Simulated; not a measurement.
# A defect in a wire: (2,2) C nanotube, N in place of one C

What does the defect do to the conductance?

Method: DFT PBE, plane waves, PAW; relaxation of a wire's period, in the first sound run; inputs show where later runs differ.

Report form: the programs' logs are mostly left out.

### Step 1. Set-up

The cell holds 8 atoms: 8 C. Its edges and angles: a = 9.512 Å, b = 9.512 Å, c = 2.460 Å, α = 90.0°, β = 90.0°, γ = 90.0°. Vacuum lies along a and b. The structure's axis is c.

### Step 2. Relaxing the period

Band widths follow the bond lengths, so the wire is relaxed first. The atoms and the third cell vector are free; the box across stays fixed as vacuum. A Fermi-Dirac smearing is set since the result may be a metal. The pressure printed is a third of the stress's trace over the whole box, vacuum included; only the stress along the axis is relaxed.

input.yaml

```yaml
crystal:
  lattice:
    - [9.512, 0.0, 0.0]
    - [0.0, 9.512, 0.0]
    - [0.0, 0.0, 2.4595121467]
  atoms:
    - { symbol: C, position: [0.571278403, 0.623457807, 0.0] }
    - { symbol: C, position: [0.642556795, 0.500000012, 0.0] }
    - { symbol: C, position: [0.376542217, 0.571278403, 0.5] }
    - { symbol: C, position: [0.500000012, 0.642556795, 0.5] }
    - { symbol: C, position: [0.500000012, 0.35744323, 0.5] }
    - { symbol: C, position: [0.623457807, 0.428721621, 0.5] }
    - { symbol: C, position: [0.35744323, 0.500000012, 0.0] }
    - { symbol: C, position: [0.428721621, 0.376542217, 0.0] }
kpoints:
  mp_grid: { grid: [1, 1, 33] }
scf:
  occupations: { method: fermi_dirac, width: 0.05 }
hamiltonian:
  xc: pbe
relax:
  cell: { fix: [a, b, alpha, beta, gamma] }
  max_steps: 60
```

On the command line:

```console
$ dft run input.yaml --threads 8 --pin off --max-ram 16384MiB --backend cpu --events-out ev --progress --plain --runs-dir out
```

It took 83 s on 8 threads of Intel Xeon at 2.70GHz, shared host; peak memory 0.7 GiB; 6.2 min of CPU time.

The steps of the relaxation (22 of 36):

| step | energy less that of the first step (eV) | largest force component (eV/Å) | pressure (GPa) | volume (Å³) |
| --- | --- | --- | --- | --- |
| 1 | 0.0000 | 2.1842 | 11.26 | 222.53 |
| 3 | -0.9882 | 0.2639 | 0.54 | 231.64 |
| 4 | -0.9964 | 0.1179 | -0.14 | 232.73 |
| 6 | -0.9991 | 0.0163 | -0.04 | 233.39 |
| 8 | -1.0000 | 0.0106 | -0.03 | 233.34 |
| 9 | -0.9993 | 0.1106 | -0.45 | 233.31 |
| 11 | -1.0002 | 0.1172 | -0.47 | 233.32 |
| 13 | -1.0021 | 0.0408 | -0.18 | 233.45 |
| 14 | -1.0022 | 0.0795 | -0.32 | 233.44 |
| 16 | -1.0036 | 0.0049 | -0.03 | 233.36 |
| 18 | -1.0049 | 0.0606 | -0.19 | 233.36 |
| 19 | -1.0052 | 0.0366 | 0.02 | 233.40 |
| 21 | -1.0060 | 0.0150 | -0.02 | 233.37 |
| 23 | -1.0045 | 0.1062 | -0.48 | 233.34 |
| 24 | -0.9936 | 0.3463 | 0.89 | 232.38 |
| 26 | -1.0066 | 0.0125 | -0.05 | 233.34 |
| 28 | -1.0068 | 0.0047 | -0.03 | 233.32 |
| 29 | -1.0068 | 0.0389 | -0.19 | 233.39 |
| 31 | -1.0072 | 0.0057 | -0.05 | 233.35 |
| 33 | -1.0247 | 0.0260 | -0.09 | 233.64 |
| 34 | -1.0245 | 0.0121 | 0.00 | 233.80 |
| 36* | -1.0250 | 0.0030 | -0.01 | 233.64 |

Relaxation steps marked * repeat the geometry before them on a plane-wave basis chosen anew for their cell, so energy and pressure can jump there. Other such steps can lie between the rows shown. Relaxation steps 9, 11, 23, 24, 27, 34 were tried and not accepted.

Forces are held to the 8 operations that the run works with; a distortion that breaks them can't arise in this run.

| cell as run | before | after | change |
| --- | --- | --- | --- |
| c (Å) | 2.460 | 2.582 | +5.0 % |

The atoms that moved most (Å, along periodic axes as changes of fractional coordinates times the final cell, across vacuum about the mean position):

| atom | dx | dy | dz | length |
| --- | --- | --- | --- | --- |
| C3 | 0.379 | 0.484 | 0.000 | 0.614 |
| C1 | 0.484 | -0.379 | 0.000 | 0.614 |
| C8 | -0.484 | 0.379 | 0.000 | 0.614 |
| C6 | -0.379 | -0.484 | 0.000 | 0.614 |
| C4 | 0.584 | -0.073 | 0.000 | 0.589 |
| C7 | 0.073 | 0.584 | 0.000 | 0.589 |
| C2 | -0.073 | -0.584 | 0.000 | 0.589 |
| C5 | -0.584 | 0.073 | 0.000 | 0.589 |

Numbers from this step:

| Quantity | Value |
| --- | --- |
| energy at zero smearing | -1998.9429 eV |
| cell length along the wire | 2.582 Å |

The cell's length comes to 2.582 Å with spin left out.

### Step 3. The wire at its relaxed period

This step: DFT PBE, plane waves, PAW; channels and complex bands of a perfect wire.

At the relaxed period the Bloch states of the perfect wire are found at each energy: those that move forward count the open channels, and those that decay describe how a disturbance dies away inside the wire itself. An energy step of 0.05 eV is too coarse for the program's thermal average, and saves time.

input.yaml

```yaml
crystal:
  lattice:
    - [9.512, 0.0, 0.0]
    - [0.0, 9.512, 0.0]
    - [0.0, 0.0, 2.5822925921]
  atoms:
    - { symbol: C, position: [0.622146589, 0.583644674, 0.0] }
    - { symbol: C, position: [0.634852157, 0.438581394, 0.0] }
    - { symbol: C, position: [0.416355326, 0.622146589, 0.5] }
    - { symbol: C, position: [0.561418606, 0.634852157, 0.5] }
    - { symbol: C, position: [0.438581394, 0.365147843, 0.5] }
    - { symbol: C, position: [0.583644674, 0.377853411, 0.5] }
    - { symbol: C, position: [0.365147843, 0.561418606, 0.0] }
    - { symbol: C, position: [0.377853411, 0.416355326, 0.0] }
kpoints:
  mp_grid: { grid: [1, 1, 31] }
scf:
  occupations: { method: fermi_dirac, width: 0.05 }
hamiltonian:
  xc: pbe
output:
  transmission:
    e_range: [-1.5, 1.5]
    de: 0.05
    kmesh: [1, 1]
    reduced_basis: true
    leads: [[0, 0]]
basis:
  ecutwfc: "340 eV"
```

It took 2.1 min on 8 threads; peak memory 4.4 GiB.

Numbers from this step:

```yaml
energy_at_zero_smearing: -1998.6581 eV
channels_at_the_energy_nearest_the_fermi_level_one_spin: 2
band_gap: 0 eV
```

Open channels of the lead, one spin against energy, zero at the Fermi level:

| energy (eV) | open channels of the lead, one spin |
| --- | --- |
| -1.50 | 1 |
| -1.40 | 1 |
| -1.30 | 1 |
| -1.20 | 1 |
| -1.10 | 1 |
| -1.00 | 1 |
| -0.90 | 1 |
| -0.80 | 1 |
| -0.65 | 1 |
| -0.55 | 1 |
| -0.45 | 1 |
| -0.35 | 1 |
| -0.25 | 2 |
| -0.15 | 2 |
| -0.05 | 2 |
| 0.00 | 2 |
| 0.05 | 2 |
| 0.15 | 2 |
| 0.25 | 2 |
| 0.35 | 2 |
| 0.45 | 2 |
| 0.55 | 2 |
| 0.65 | 2 |
| 0.80 | 3 |
| 0.90 | 3 |
| 1.00 | 3 |
| 1.10 | 3 |
| 1.20 | 3 |
| 1.30 | 3 |
| 1.40 | 3 |
| 1.50 | 3 |

The slowest values at each energy, most degenerate partners merged, listed up to 1.5 1/Å. The Im kz of the slowest decaying states by energy, zero at the Fermi level:

| energy (eV) | decay 1 (Å⁻¹) | decay 2 (Å⁻¹) | decay 3 (Å⁻¹) | decay 4 (Å⁻¹) |
| --- | --- | --- | --- | --- |
| -1.50 | 0.184 | 0.285 | 0.306 | 0.411 |
| -1.40 | 0.200 | 0.296 | 0.299 | 0.413 |
| -1.25 | 0.216 | 0.288 | 0.310 | 0.415 |
| -1.15 | 0.222 | 0.279 | 0.319 | 0.416 |
| -1.00 | 0.225 | 0.263 | 0.331 | 0.417 |
| -0.90 | 0.224 | 0.251 | 0.339 | 0.418 |
| -0.80 | 0.219 | 0.220 | 0.236 | 0.346 |
| -0.65 | 0.208 | 0.208 | 0.356 | 0.419 |
| -0.55 | 0.182 | 0.197 | 0.362 | 0.419 |
| -0.40 | 0.123 | 0.174 | 0.370 | 0.419 |
| -0.30 | 0.154 | 0.376 | 0.419 | 0.672 |
| -0.20 | 0.126 | 0.381 | 0.419 | 0.640 |
| -0.05 | 0.0551 | 0.388 | 0.418 | 0.588 |
| 0.00 | 0.0650 | 0.390 | 0.418 | 0.569 |
| 0.05 | 0.109 | 0.392 | 0.417 | 0.550 |
| 0.20 | 0.181 | 0.398 | 0.416 | 0.486 |
| 0.30 | 0.214 | 0.401 | 0.415 | 0.438 |
| 0.40 | 0.241 | 0.382 | 0.404 | 0.413 |
| 0.55 | 0.275 | 0.277 | 0.409 | 0.411 |
| 0.65 | 0.172 | 0.295 | 0.409 | 0.411 |
| 0.80 | 0.323 | 0.406 | 0.414 | 0.692 |
| 0.90 | 0.339 | 0.404 | 0.415 | 0.692 |
| 1.00 | 0.355 | 0.401 | 0.415 | 0.693 |
| 1.15 | 0.378 | 0.397 | 0.413 | 0.645 |
| 1.25 | 0.392 | 0.394 | 0.409 | 0.606 |
| 1.40 | 0.389 | 0.393 | 0.413 | 0.548 |
| 1.50 | 0.367 | 0.385 | 0.426 | 0.514 |

At the computed energy nearest the Fermi level there are 2 channels a spin.

### Step 4. Relaxing the junction

This step: DFT PBE, plane waves, PAW; relaxation of a junction in a wire, ends held.

System of this step: (2,2) C nanotube, N in place of one C. The cell holds 72 atoms: 71 C and 1 N. Cell: a = 9.512 Å, b = 9.512 Å, c = 23.241 Å, α = 90.0°, β = 90.0°, γ = 90.0°. Regions: held atoms, 48 atoms (48 C); free atoms, 24 atoms (23 C and 1 N). Vacuum lies along a and b. The structure's axis is c.

24 atoms at the defect are free to relax, while 48 stay where the perfect wire has them, so that the ends still repeat as a lead. The cutoff is set under the files' recommended one to save time.

input.yaml

```yaml
crystal:
  lattice:
    - [9.512, 0.0, 0.0]
    - [0.0, 9.512, 0.0]
    - [0.0, 0.0, 23.2406333292]
  atoms:
    - { symbol: C, position: [0.622146589, 0.583644674, 0.0] }
    - { symbol: C, position: [0.634852157, 0.438581394, 0.0] }
    - { symbol: C, position: [0.416355326, 0.622146589, 0.055555556] }
    - { symbol: C, position: [0.561418606, 0.634852157, 0.055555556] }
    - { symbol: C, position: [0.438581394, 0.365147843, 0.055555556] }
    - { symbol: C, position: [0.583644674, 0.377853411, 0.055555556] }
    - { symbol: C, position: [0.365147843, 0.561418606, 0.0] }
    - { symbol: C, position: [0.377853411, 0.416355326, 0.0] }
    - { symbol: C, position: [0.622146589, 0.583644674, 0.111111111] }
    - { symbol: C, position: [0.634852157, 0.438581394, 0.111111111] }
    - { symbol: C, position: [0.416355326, 0.622146589, 0.166666667] }
    - { symbol: C, position: [0.561418606, 0.634852157, 0.166666667] }
    - { symbol: C, position: [0.438581394, 0.365147843, 0.166666667] }
    - { symbol: C, position: [0.583644674, 0.377853411, 0.166666667] }
    - { symbol: C, position: [0.365147843, 0.561418606, 0.111111111] }
    - { symbol: C, position: [0.377853411, 0.416355326, 0.111111111] }
    - { symbol: C, position: [0.622146589, 0.583644674, 0.222222222] }
    - { symbol: C, position: [0.634852157, 0.438581394, 0.222222222] }
    - { symbol: C, position: [0.416355326, 0.622146589, 0.277777778] }
    - { symbol: C, position: [0.561418606, 0.634852157, 0.277777778] }
    - { symbol: C, position: [0.438581394, 0.365147843, 0.277777778] }
    - { symbol: C, position: [0.583644674, 0.377853411, 0.277777778] }
    - { symbol: C, position: [0.365147843, 0.561418606, 0.222222222] }
    - { symbol: C, position: [0.377853411, 0.416355326, 0.222222222] }
    - { symbol: C, position: [0.622146589, 0.583644674, 0.333333333] }
    - { symbol: C, position: [0.634852157, 0.438581394, 0.333333333] }
    - { symbol: C, position: [0.416355326, 0.622146589, 0.388888889] }
    - { symbol: C, position: [0.561418606, 0.634852157, 0.388888889] }
    - { symbol: C, position: [0.438581394, 0.365147843, 0.388888889] }
    - { symbol: C, position: [0.583644674, 0.377853411, 0.388888889] }
    - { symbol: C, position: [0.365147843, 0.561418606, 0.333333333] }
    - { symbol: C, position: [0.377853411, 0.416355326, 0.333333333] }
    - { symbol: C, position: [0.622146589, 0.583644674, 0.444444444] }
    - { symbol: C, position: [0.634852157, 0.438581394, 0.444444444] }
    - { symbol: C, position: [0.416355326, 0.622146589, 0.5] }
    - { symbol: "N", position: [0.561418606, 0.634852157, 0.5], spin: 0.3 }
    - { symbol: C, position: [0.438581394, 0.365147843, 0.5] }
    - { symbol: C, position: [0.583644674, 0.377853411, 0.5] }
    - { symbol: C, position: [0.365147843, 0.561418606, 0.444444444] }
    - { symbol: C, position: [0.377853411, 0.416355326, 0.444444444] }
    - { symbol: C, position: [0.622146589, 0.583644674, 0.555555556] }
    - { symbol: C, position: [0.634852157, 0.438581394, 0.555555556] }
    - { symbol: C, position: [0.416355326, 0.622146589, 0.611111111] }
    - { symbol: C, position: [0.561418606, 0.634852157, 0.611111111] }
    - { symbol: C, position: [0.438581394, 0.365147843, 0.611111111] }
    - { symbol: C, position: [0.583644674, 0.377853411, 0.611111111] }
    - { symbol: C, position: [0.365147843, 0.561418606, 0.555555556] }
    - { symbol: C, position: [0.377853411, 0.416355326, 0.555555556] }
    - { symbol: C, position: [0.622146589, 0.583644674, 0.666666667] }
    - { symbol: C, position: [0.634852157, 0.438581394, 0.666666667] }
    - { symbol: C, position: [0.416355326, 0.622146589, 0.722222222] }
    - { symbol: C, position: [0.561418606, 0.634852157, 0.722222222] }
    - { symbol: C, position: [0.438581394, 0.365147843, 0.722222222] }
    - { symbol: C, position: [0.583644674, 0.377853411, 0.722222222] }
    - { symbol: C, position: [0.365147843, 0.561418606, 0.666666667] }
    - { symbol: C, position: [0.377853411, 0.416355326, 0.666666667] }
    - { symbol: C, position: [0.622146589, 0.583644674, 0.777777778] }
    - { symbol: C, position: [0.634852157, 0.438581394, 0.777777778] }
    - { symbol: C, position: [0.416355326, 0.622146589, 0.833333333] }
    - { symbol: C, position: [0.561418606, 0.634852157, 0.833333333] }
    - { symbol: C, position: [0.438581394, 0.365147843, 0.833333333] }
    - { symbol: C, position: [0.583644674, 0.377853411, 0.833333333] }
    - { symbol: C, position: [0.365147843, 0.561418606, 0.777777778] }
    - { symbol: C, position: [0.377853411, 0.416355326, 0.777777778] }
    - { symbol: C, position: [0.622146589, 0.583644674, 0.888888889] }
    - { symbol: C, position: [0.634852157, 0.438581394, 0.888888889] }
    - { symbol: C, position: [0.416355326, 0.622146589, 0.944444444] }
    - { symbol: C, position: [0.561418606, 0.634852157, 0.944444444] }
    - { symbol: C, position: [0.438581394, 0.365147843, 0.944444444] }
    - { symbol: C, position: [0.583644674, 0.377853411, 0.944444444] }
    - { symbol: C, position: [0.365147843, 0.561418606, 0.888888889] }
    - { symbol: C, position: [0.377853411, 0.416355326, 0.888888889] }
magnetization:
  spin_polarized: true
kpoints:
  mp_grid: { grid: [1, 1, 1] }
scf:
  occupations: { method: fermi_dirac, width: 0.1 }
hamiltonian:
  xc: pbe
relax:
  constraints:
    - { sites: [0, 1, 2, 3, 4, 5, 6, 7, 8, 9, 10, 11, 12, 13, 14, 15, 16, 17, 18, 19, 20, 21, 22, 23, 48, 49, 50, 51, 52, 53, 54, 55, 56, 57, 58, 59, 60, 61, 62, 63, 64, 65, 66, 67, 68, 69, 70, 71] }
  f_tol: 0.07
  max_steps: 30
basis:
  ecutwfc: "340 eV"
```

The job ended after 3.1 min (8 threads; peak memory 2.2 GiB; 19 min of CPU time).

Relaxation path:

| step | energy less that of the first step (eV) | largest force component (eV/Å) |
| --- | --- | --- |
| 1 | 0.0000 | 1.1943 |
| 2 | -0.1044 | 0.6847 |
| 3 | -0.1718 | 0.3075 |
| 4 | -0.1588 | 0.5105 |
| 5 | -0.1844 | 0.1279 |
| 6 | -0.1913 | 0.2570 |
| 7 | -0.1949 | 0.0782 |
| 8 | -0.1960 | 0.0334 |

Relaxation step 4 was tried and not accepted.

The atoms that moved most (Å):

| atom | dx | dy | dz | length |
| --- | --- | --- | --- | --- |
| N36 | 0.021 | 0.142 | 0.006 | 0.144 |
| C37 | -0.021 | -0.122 | 0.004 | 0.124 |
| C35 | -0.027 | -0.077 | 0.005 | 0.082 |
| C33 | -0.051 | -0.013 | 0.043 | 0.068 |
| C40 | 0.007 | -0.066 | 0.012 | 0.067 |
| C48 | 0.007 | -0.062 | -0.004 | 0.063 |
| C41 | -0.047 | -0.016 | -0.033 | 0.059 |
| C39 | -0.005 | -0.045 | 0.025 | 0.051 |

Numbers from this step:

| Item | Value |
| --- | --- |
| energy at zero smearing | -18120.7637 eV |
| total moment | 0 μB |
| absolute moment | 0 μB |

The largest force component on a free atom ends at 0.033 eV/Å, under the limit of 0.07. N ends nearest to C at 1.47 Å, C at 1.50 Å and C at 1.50 Å.

(Continued in part 2 of 2.)

[Logs are printed without paths, hosts, clocks, repeated set-up lines and the standing remarks that a program may print on its own settings, such as how far it seeks lower states.]

[Hosts, paths, dates, database ids (printed as entryN), source tags and the programs' standing remarks are cut or masked in the printed files.]
